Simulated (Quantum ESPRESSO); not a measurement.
# Voltage at the next charge: 2H-LaCl2, 1 layer against an electrode

**Set-up.** Quantum ESPRESSO 7.5, LDA, GBRV ultrasoft; ESM with bc3, a metal electrode 7.21 Å above the top atoms; cell area 14.151 Å²; ions fixed. V is the potential energy of an electron at the electrode over the slab's Fermi level, divided by e, so that it equals the work function at zero charge; positive charge removes electrons.

| charge (e a cell) | V (V) |
| --- | --- |
| 0 | 4.323 |
| 0.0203 | 6.056 |
| 0.0406 | 7.794 |

To predict: What is V at a charge of 0.0812 e, and what capacitance do the rows imply?

**Fit.** The last two rows give dV/dq = (7.794 − 6.056)/(0.0406 − 0.0203) = 85.6 V/e, so C = 1602/(14.151 × 85.6) = 1.32 µF/cm², an effective gap of 8.854/1.32 = 6.70 Å. At constant C, V = 7.794 + 85.6 × 0.0406 = 11.27 V.

**The withheld run.** V = 11.282 V; the estimate misses by −0.01 V, 0.3 % of the step. Over the three intervals C goes 1.33, 1.32 and 1.32 µF/cm².

Caveats: Vacuum fills the gap; a dielectric or electrolyte would change C. The slab is thin.

Measured cost of this study's runs, whether or not they are used above (Quantum ESPRESSO's pw.x, SCF, LDA, LaCl2, 3 atoms, k-mesh 24×24×1, cutoff 40 Ry): 4 runs, 2.2 to 2.8 min each, on 4 MPI ranks of Intel Xeon Platinum 8488C (Sapphire Rapids), shared host.
